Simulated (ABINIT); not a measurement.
# Calculated records

### PbO (Pm-3m): phonons by linear response

Symmetry: Pm-3m, No. 221, cubic system. The conventional cell has a = 3.125 Å, b = 3.125 Å, c = 3.125 Å, α = 90.00°, β = 90.00°, γ = 90.00°. Nearest to Pb lie 8 O at 2.71 Å. Nearest to O lie 8 Pb at 2.71 Å. Farther neighbours and most contacts between anions are not listed.

```xyz
2
Lattice="3.1253 0.0000 0.0000 0.0000 3.1253 0.0000 0.0000 0.0000 3.1253" Properties=species:S:1:pos:R:3 pbc="T T T"
Pb    0.0000    0.0000    0.0000
O     1.5626    1.5626    1.5626
```

```
method                                                                                  : DFT LDA, scalar-relativistic, plane waves, PseudoDojo norm-conserving pseudopotentials
program                                                                                 : ABINIT 10.8.3
settings of one run                                                                     : cutoff 36 Ha, 4×4×4 k-mesh, nonlocal form spherical harmonics, fixed occupations, tolvrs 1.00e-10, 4×4×4 q-mesh
notes                                                                                   : The structure was built from a prototype and need not be the compound’s stable phase. The program’s warnings: ASR/=0 not allowed with q/=0 => ASR reset to 0 locally 
. The field response is not converged in its k mesh. The base run prints -0.90 GPa, mostly the error of a finite basis; the relaxation, with a smoothed and higher cutoff, had brought the cell to rest. ε∞, the Born charges and what follows from them are probably not converged in the k mesh. The most unstable solved mode lies at the zone centre, but modes at other wavevectors are imaginary too, so the distortion may enlarge the cell. These are harmonic frequencies at zero temperature: anharmonic shifts and linewidths and thermal expansion are left out. Spin-orbit coupling is left out, which can matter for the heavy elements here.
space group after relaxation                                                            : Pm-3m
volume per atom                                                                         : 15.3 Å³
highest optical zone-centre mode (no LO-TO term)                                        : -199.9 cm⁻¹
highest mode moved by the LO-TO term (probably not converged in the k mesh)             : 229.3 cm⁻¹
mean high-frequency dielectric constant (probably not converged in the k mesh)          : 19.8
largest Born charge in size (third of the trace) (probably not converged in the k mesh) : 4.42 e
q mesh                                                                                  : 4×4×4
lowest mode on the q mesh (acoustic ones at the zone centre apart)                      : -199.9 cm⁻¹
imaginary modes on the q mesh                                                           : yes
```

PbO (Pm-3m) is unstable: a mode solved on the 4×4×4 mesh is imaginary, 200i cm⁻¹; its spectrum reaches 354 cm⁻¹. At the LDA level the optical modes of PbO (Pm-3m) at the zone centre (no LO-TO term) lie at 200i cm⁻¹, so the structure is a saddle point, with 3 modes beyond 10i cm⁻¹ there.

Wall times in the study that this comes from, which may hold more runs than are used here (ABINIT, LDA, PbO, 2 atoms), on shared hosts:

| run | k-mesh | cutoff | q-mesh | hardware | wall time |
| --- | --- | --- | --- | --- | --- |
| single point | 6×6×6 | 36 Ha | – | 2 MPI ranks of AMD EPYC (Zen 3) | 22 s |
| relax cell and atoms | 6×6×6 | 36 Ha | – | 2 MPI ranks of AMD EPYC (Zen 3) | 1.8 min |
| relax cell and atoms | 6×6×6 | 44 Ha | – | 2 MPI ranks of AMD EPYC (Zen 3) | 2.2 min |
| single point | 8×8×8 | 36 Ha | – | 2 MPI ranks of AMD EPYC (Zen 3) | 78 s |
| non-self-consistent bands | 8×8×8 | 36 Ha | – | 2 MPI ranks of AMD EPYC (Zen 3) | 16 s |
| zone-centre linear response | 8×8×8 | 36 Ha | – | 2 MPI ranks of AMD EPYC (Zen 3) | 23 min |
| single point | 4×4×4 | 36 Ha | – | 2 MPI ranks of AMD EPYC (Zen 3) | 27 s |
| zone-centre linear response | 4×4×4 | 36 Ha | – | 2 MPI ranks of AMD EPYC (Zen 3) | 2.6 min |
| phonons by linear response | 4×4×4 | 36 Ha | 4×4×4 | 2 MPI ranks of AMD EPYC (Zen 3) | 25 min |
| phonon dispersion | 4×4×4 | 36 Ha | 4×4×4 | 1 thread of AMD EPYC (Zen 3) | 1.7 s |
| phonon density of states | 4×4×4 | 36 Ha | 4×4×4 | 1 thread of AMD EPYC (Zen 3) | 6.5 s |
| zone-centre analysis | 4×4×4 | 36 Ha | – | 1 thread of AMD EPYC (Zen 3) | 0.97 s |

Each time is that of one step. Some steps read the files of earlier runs, which need not all be listed here.

[Host names and launcher messages were left out of these logs when they were recorded.]

[Logs are printed without paths, hosts, clocks, repeated set-up lines and the standing remarks that a program may print on its own settings, such as how far it seeks lower states.]

[Hosts, paths, dates, database ids (printed as entryN), source tags and the programs' standing remarks are cut or masked in the printed files.]
